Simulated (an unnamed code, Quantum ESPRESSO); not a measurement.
## GeF2 (invented, fluorite type): band edges in two programs

How far can the band-edge numbers of GeF2 (invented, fluorite type) be trusted? Compute them twice, with different programs.

Main program and level: Quantum ESPRESSO 7.5 and the unnamed code; DFT LDA, scalar-relativistic, plane waves, GBRV ultrasoft pseudopotentials, in the first sound run; inputs show where later runs differ.

### Step 1. Starting point

The structure is cubic, space group Fm-3m (No. 225). The conventional cell has a = 5.365 Å, b = 5.365 Å, c = 5.365 Å, α = 90.00°, β = 90.00°, γ = 90.00°. Nearest to Ge lie 8 F at 2.32 Å. Nearest to F lie 4 Ge at 2.32 Å. Farther neighbours and most contacts between anions are not listed.

### Step 2. Ground state, Quantum ESPRESSO

The self-consistent density of the unstrained cell, on which its band runs build.

scf.in reads:

```
&CONTROL
  calculation = 'scf'
  prefix      = 'x'
  outdir      = './tmp'
  pseudo_dir  = './pseudo'
  tprnfor     = .true.
  tstress     = .true.
/
&SYSTEM
  ibrav       = 0
  nat         = 3
  ntyp        = 2
  ecutwfc     = 45.0
  ecutrho     = 270.0
  occupations = 'fixed'
  nbnd        = 16
/
&ELECTRONS
  conv_thr         = 1.0d-12
  mixing_beta      = 0.7
  electron_maxstep = 100
/
ATOMIC_SPECIES
 Ge     72.6300  Ge.upf
 F      18.9984  F.upf
CELL_PARAMETERS angstrom
     0.000000000    2.682454657    2.682454657
     2.682454657    0.000000000    2.682454657
     2.682454657    2.682454657    0.000000000
ATOMIC_POSITIONS crystal
 Ge     0.000000000   0.000000000   0.000000000
 F      0.250000000   0.250000000   0.250000000
 F      0.750000000   0.750000000   0.750000000
K_POINTS automatic
 8 8 8 0 0 0
```

Started as:

```bash
OMP_NUM_THREADS=1 mpirun -n 4 pw.x -nk 4 -in scf.in > scf.out
```

The log of the run:

```text
Program PWSCF v.7.5

     This program is part of the open-source Quantum ESPRESSO suite
     for quantum simulation of materials; please cite
         "P. Giannozzi et al., J. Phys.:Condens. Matter 21 395502 (2009);
         "P. Giannozzi et al., J. Phys.:Condens. Matter 29 465901 (2017);
         "P. Giannozzi et al., J. Chem. Phys. 152 154105 (2020);
     in publications or presentations arising from this work. More details at

     Message from routine setup:
     using ibrav=0 with symmetry is DISCOURAGED, use correct ibrav instead

     G-vector sticks info
     --------------------
     sticks:   dense  smooth     PW     G-vecs:    dense   smooth      PW
     Sum         955     649    199                19579    10777    1837

     Using Slab Decomposition

     bravais-lattice index     =            0
     lattice parameter (alat)  =       7.1688  a.u.
     unit-cell volume          =     260.5096 (a.u.)^3
     number of atoms/cell      =            3
     number of atomic types    =            2
     number of electrons       =        28.00
     number of Kohn-Sham states=           16
     kinetic-energy cutoff     =      45.0000  Ry
     charge density cutoff     =     270.0000  Ry
     scf convergence threshold =      1.0E-12
     mixing beta               =       0.7000
     number of iterations used =            8  plain     mixing
     Exchange-correlation=  SLA  PZ   NOGX NOGC
                           (   1   1   0   0   0   0   0)

     celldm(1)=   7.168797  celldm(2)=   0.000000  celldm(3)=   0.000000
     celldm(4)=   0.000000  celldm(5)=   0.000000  celldm(6)=   0.000000

     crystal axes: (cart. coord. in units of alat)
               a(1) = (   0.000000   0.707107   0.707107 )
               a(2) = (   0.707107   0.000000   0.707107 )
               a(3) = (   0.707107   0.707107   0.000000 )

     reciprocal axes: (cart. coord. in units 2 pi/alat)
               b(1) = ( -0.707107  0.707107  0.707107 )
               b(2) = (  0.707107 -0.707107  0.707107 )
               b(3) = (  0.707107  0.707107 -0.707107 )

     PseudoPot. # 1 for Ge read from file:
     ./pseudo/Ge.upf
     Pseudo is Ultrasoft + core correction, Zval = 14.0
     Using radial grid of  873 points,  6 beta functions with:
                l(1) =   0
                l(2) =   0
                l(3) =   1
                l(4) =   1
                l(5) =   2
                l(6) =   2
     Q(r) pseudized with  8 coefficients,  rinner =    1.400   1.400   1.400
                                                       1.400   1.400

     PseudoPot. # 2 for F  read from file:
     ./pseudo/F.upf
     Pseudo is Ultrasoft, Zval =  7.0
     Using radial grid of  799 points,  4 beta functions with:
                l(1) =   0
                l(2) =   0
                l(3) =   1
                l(4) =   1
     Q(r) pseudized with  8 coefficients,  rinner =    0.950   0.950   0.950

     atomic species   valence    mass     pseudopotential
     Ge               14.00    72.63000     Ge( 1.00)
     F                 7.00    18.99840     F ( 1.00)

     48 Sym. Ops., with inversion, found

   Cartesian axes

     site n.     atom                  positions (alat units)
         1        Ge     tau(   1) = (   0.0000000   0.0000000   0.0000000  )
         2        F      tau(   2) = (   0.3535534   0.3535534   0.3535534  )
         3        F      tau(   3) = (   1.0606602   1.0606602   1.0606602  )

     number of k points=    29
                       cart. coord. in units 2pi/alat
        k(    1) = (   0.0000000   0.0000000   0.0000000), wk =   0.0039062
        k(    2) = (   0.0883883   0.0883883  -0.0883883), wk =   0.0312500
        k(    3) = (   0.1767767   0.1767767  -0.1767767), wk =   0.0312500
        k(    4) = (   0.2651650   0.2651650  -0.2651650), wk =   0.0312500
        k(    5) = (  -0.3535534  -0.3535534   0.3535534), wk =   0.0156250
        k(    6) = (   0.1767767   0.0000000   0.0000000), wk =   0.0234375
        k(    7) = (   0.2651650   0.0883883  -0.0883883), wk =   0.0937500
        k(    8) = (   0.3535534   0.1767767  -0.1767767), wk =   0.0937500
        k(    9) = (  -0.2651650  -0.4419417   0.4419417), wk =   0.0937500
        k(   10) = (  -0.1767767  -0.3535534   0.3535534), wk =   0.0937500
        k(   11) = (  -0.0883883  -0.2651650   0.2651650), wk =   0.0937500
        k(   12) = (   0.0000000  -0.1767767   0.1767767), wk =   0.0468750
        k(   13) = (   0.3535534   0.0000000   0.0000000), wk =   0.0234375
        k(   14) = (   0.4419417   0.0883883  -0.0883883), wk =   0.0937500
        k(   15) = (  -0.1767767  -0.5303301   0.5303301), wk =   0.0937500
        k(   16) = (  -0.0883883  -0.4419417   0.4419417), wk =   0.0937500
[...]
k(   22) = (   0.3535534   0.1767767   0.0000000), wk =   0.0937500
        k(   23) = (  -0.2651650  -0.4419417   0.6187184), wk =   0.1875000
        k(   24) = (  -0.1767767  -0.3535534   0.5303301), wk =   0.0937500
        k(   25) = (  -0.1767767  -0.5303301   0.7071068), wk =   0.0937500
        k(   26) = (  -0.0883883  -0.4419417   0.6187184), wk =   0.1875000
        k(   27) = (   0.0000000  -0.3535534   0.5303301), wk =   0.0937500
        k(   28) = (  -0.7071068   0.1767767  -0.0000000), wk =   0.0468750
        k(   29) = (  -0.7071068   0.3535534   0.0000000), wk =   0.0234375

     Dense  grid:    19579 G-vectors     FFT dimensions: (  40,  40,  40)

     Smooth grid:    10777 G-vectors     FFT dimensions: (  32,  32,  32)

     Initial potential from superposition of free atoms

     starting charge      27.9993, renormalised to      28.0000
     Starting wfcs are   17 randomized atomic wfcs

     per-process dynamical memory:    21.7 Mb

     Self-consistent Calculation

     iteration #  1     ecut=    45.00 Ry     beta= 0.70
     Davidson diagonalization with overlap
     ethr =  1.00E-02,  avg # of iterations =  2.0

     total energy              =    -310.12470815 Ry
     estimated scf accuracy    <       0.35786199 Ry

     iteration #  2     ecut=    45.00 Ry     beta= 0.70
     Davidson diagonalization with overlap
     ethr =  1.28E-03,  avg # of iterations =  3.7

     total energy              =    -310.18753776 Ry
     estimated scf accuracy    <       0.57936609 Ry

     iteration #  3     ecut=    45.00 Ry     beta= 0.70
     Davidson diagonalization with overlap
     ethr =  1.28E-03,  avg # of iterations =  2.8

     total energy              =    -310.30259232 Ry
     estimated scf accuracy    <       0.00158282 Ry

     iteration #  4     ecut=    45.00 Ry     beta= 0.70
     Davidson diagonalization with overlap
     ethr =  5.65E-06,  avg # of iterations =  3.1

     total energy              =    -310.30304385 Ry
     estimated scf accuracy    <       0.00030593 Ry

     iteration #  5     ecut=    45.00 Ry     beta= 0.70
     Davidson diagonalization with overlap
     ethr =  1.09E-06,  avg # of iterations =  1.8

     total energy              =    -310.30302618 Ry
     estimated scf accuracy    <       0.00006314 Ry

     iteration #  6     ecut=    45.00 Ry     beta= 0.70
     Davidson diagonalization with overlap
     ethr =  2.25E-07,  avg # of iterations =  2.9

     total energy              =    -310.30304398 Ry
     estimated scf accuracy    <       0.00001799 Ry

     iteration #  7     ecut=    45.00 Ry     beta= 0.70
     Davidson diagonalization with overlap
     ethr =  6.42E-08,  avg # of iterations =  2.0

     total energy              =    -310.30304453 Ry
     estimated scf accuracy    <       0.00000170 Ry

     iteration #  8     ecut=    45.00 Ry     beta= 0.70
     Davidson diagonalization with overlap
     ethr =  6.06E-09,  avg # of iterations =  2.9

     total energy              =    -310.30304507 Ry
     estimated scf accuracy    <       0.00000020 Ry

     iteration #  9     ecut=    45.00 Ry     beta= 0.70
     Davidson diagonalization with overlap
     ethr =  7.09E-10,  avg # of iterations =  2.0

     total energy              =    -310.30304510 Ry
     estimated scf accuracy    <          7.7E-09 Ry

     iteration # 10     ecut=    45.00 Ry     beta= 0.70
     Davidson diagonalization with overlap
     ethr =  2.77E-11,  avg # of iterations =  3.2

     total energy              =    -310.30304510 Ry
     estimated scf accuracy    <          3.5E-11 Ry

     iteration # 11     ecut=    45.00 Ry     beta= 0.70
     Davidson diagonalization with overlap
     ethr =  1.25E-13,  avg # of iterations =  4.0

     total energy              =    -310.30304510 Ry
     estimated scf accuracy    <          2.0E-10 Ry

     iteration # 12     ecut=    45.00 Ry     beta= 0.70
     Davidson diagonalization with overlap
     ethr =  1.25E-13,  avg # of iterations =  3.1

     total energy              =    -310.30304510 Ry
     estimated scf accuracy    <          6.4E-12 Ry

     iteration # 13     ecut=    45.00 Ry     beta= 0.70
     Davidson diagonalization with overlap
     ethr =  1.00E-13,  avg # of iterations =  1.0

     total energy              =    -310.30304510 Ry
     estimated scf accuracy    <          2.3E-12 Ry

     iteration # 14     ecut=    45.00 Ry     beta= 0.70
     Davidson diagonalization with overlap
     ethr =  1.00E-13,  avg # of iterations =  1.0

     End of self-consistent calculation

          k = 0.0000 0.0000 0.0000 (  1363 PWs)   bands (ev):

   -18.0603 -18.0603 -18.0603 -18.0462 -18.0462 -17.1517 -15.8031   0.7206
     1.0925   1.0925   1.0925   2.2588   2.2588   2.2588  10.6544  10.6544

          k = 0.0884 0.0884-0.0884 (  1333 PWs)   bands (ev):

   -18.0742 -18.0590 -18.0590 -18.0461 -18.0461 -17.0896 -15.8250   0.0248
     1.0214   1.0872   1.0872   2.1848   2.1848   3.0610  10.3779  10.8307

          k = 0.1768 0.1768-0.1768 (  1332 PWs)   bands (ev):

   -18.1123 -18.0569 -18.0569 -18.0454 -18.0454 -16.9075 -15.9063  -0.9163
     0.8984   1.0891   1.0891   1.9953   1.9953   4.1906  10.0525  11.2701

          k = 0.2652 0.2652-0.2652 (  1329 PWs)   bands (ev):

   -18.1539 -18.0559 -18.0559 -18.0435 -18.0435 -16.6384 -16.0712  -1.5619
     0.7638   1.1237   1.1237   1.7782   1.7782   5.0042  10.0443  11.7327

          k =-0.3536-0.3536 0.3536 (  1350 PWs)   bands (ev):

   -18.1718 -18.0559 -18.0559 -18.0424 -18.0424 -16.3986 -16.2674  -1.7889
     0.7044   1.1573   1.1573   1.6703   1.6703   5.2943  10.1162  11.9321

          k = 0.1768 0.0000 0.0000 (  1323 PWs)   bands (ev):

   -18.0795 -18.0579 -18.0579 -18.0470 -18.0454 -17.0724 -15.8285  -0.1670
     0.8639   0.8639   1.3430   2.3553   2.3553   3.0158  10.1084  10.9814

          k = 0.2652 0.0884-0.0884 (  1334 PWs)   bands (ev):

   -18.1055 -18.0595 -18.0555 -18.0475 -18.0445 -16.9381 -15.8800  -0.9518
     0.6907   0.7031   1.5619   2.1514   2.3548   3.9159   9.7941  11.2968

          k = 0.3536 0.1768-0.1768 (  1327 PWs)   bands (ev):

   -18.1399 -18.0647 -18.0541 -18.0470 -18.0430 -16.7044 -16.0059  -1.6319
     0.5278   0.6654   1.6327   1.9208   2.2194   4.7955   9.8907  11.5741

          k =-0.2652-0.4419 0.4419 (  1329 PWs)   bands (ev):

[...]
k =-0.1768-0.3536 0.3536 (  1326 PWs)   bands (ev):

[...]
k =-0.0884-0.2652 0.2652 (  1338 PWs)   bands (ev):

[...]
k = 0.0000-0.1768 0.1768 (  1349 PWs)   bands (ev):

[...]
k = 0.3536 0.0000 0.0000 (  1331 PWs)   bands (ev):

[...]
k = 0.4419 0.0884-0.0884 (  1317 PWs)   bands (ev):

[...]
k =-0.1768-0.5303 0.5303 (  1318 PWs)   bands (ev):

[...]
k =-0.0884-0.4419 0.4419 (  1326 PWs)   bands (ev):

[...]
k = 0.0000-0.3536 0.3536 (  1320 PWs)   bands (ev):

[...]
k = 0.5303-0.0000 0.0000 (  1323 PWs)   bands (ev):

[...]
k =-0.0884-0.6187 0.6187 (  1324 PWs)   bands (ev):

[...]
k = 0.0000-0.5303 0.5303 (  1334 PWs)   bands (ev):

[...]
k =-0.7071 0.0000 0.0000 (  1338 PWs)   bands (ev):

[...]
k = 0.3536 0.1768 0.0000 (  1330 PWs)   bands (ev):

[...]
k =-0.2652-0.4419 0.6187 (  1328 PWs)   bands (ev):

[...]
k =-0.1768-0.3536 0.5303 (  1324 PWs)   bands (ev):

[...]
k =-0.1768-0.5303 0.7071 (  1330 PWs)   bands (ev):

[...]
k =-0.0884-0.4419 0.6187 (  1318 PWs)   bands (ev):

   -18.1532 -18.1003 -18.0493 -18.0463 -18.0433 -16.3855 -16.1602  -2.5788
    -0.3273   0.5969   1.6501   2.7076   2.8130   5.2191  10.2184  11.4583

          k = 0.0000-0.3536 0.5303 (  1330 PWs)   bands (ev):

   -18.1285 -18.1224 -18.0484 -18.0473 -18.0446 -16.3543 -16.2099  -2.4535
    -0.2541   0.9848   1.1831   2.5027   2.8291   5.2424  10.6604  11.0478

          k =-0.7071 0.1768-0.0000 (  1318 PWs)   bands (ev):

   -18.1784 -18.0726 -18.0508 -18.0443 -18.0424 -16.4779 -16.0502  -2.7442
    -0.3238   0.2037   2.2161   2.8000   2.9498   5.0964   9.5748  12.0824

          k =-0.7071 0.3536 0.0000 (  1316 PWs)   bands (ev):

   -18.1306 -18.1306 -18.0493 -18.0443 -18.0439 -16.2627 -16.2627  -2.6636
    -0.5072   1.1178   1.1178   2.8639   2.8845   5.2692  10.8373  10.8373

     highest occupied, lowest unoccupied level (ev):     5.2943    8.9620

!    total energy              =    -310.30304510 Ry
     estimated scf accuracy    <          5.2E-13 Ry

     The total energy is the sum of the following terms:
     one-electron contribution =    -164.88531552 Ry
     hartree contribution      =     104.54225558 Ry
     xc contribution           =     -75.46149902 Ry
     ewald contribution        =    -174.49848614 Ry

     convergence has been achieved in  14 iterations

     Forces acting on atoms (cartesian axes, Ry/au):

     atom    1 type  1   force =     0.00000000   -0.00000000    0.00000000
     atom    2 type  2   force =     0.00000000    0.00000000    0.00000000
     atom    3 type  2   force =     0.00000000   -0.00000000   -0.00000000

     Total force =     0.000000     Total SCF correction =     0.000000

     Computing stress (Cartesian axis) and pressure

          total   stress  (Ry/bohr**3)                   (kbar)     P=        7.99
   0.00005433   0.00000000   0.00000000            7.99        0.00        0.00
   0.00000000   0.00005433  -0.00000000            0.00        7.99       -0.00
  -0.00000000   0.00000000   0.00005433           -0.00        0.00        7.99

     Writing all to output data dir ./tmp/x.save/ :
     XML data file, charge density, pseudopotentials, collected wavefunctions

   JOB DONE.
```

Run time: 4.3 s. Hardware: 4 MPI ranks of Arm Neoverse V1, shared host; peak memory 0.08 GiB.

Numbers from this step:

* free energy: -4221.8880 eV
* energy per atom: -1407.2960 eV
* volume per atom: 12.87 Å³
* pressure: 0.799 GPa
* gap on the ground-state mesh: 3.668 eV

At this level the gap is 3.67 eV on the k-mesh of the self-consistent run, which can miss the band edges.

[end of part 1 of 4]

[Launcher and loader lines and one remark on files are left out of these logs.]

[Logs are printed without paths, hosts, clocks, repeated set-up lines and the standing remarks that a program may print on its own settings, such as how far it seeks lower states.]

[Hosts, paths, dates, database ids (printed as entryN), source tags and the programs' standing remarks are cut or masked in the printed files.]
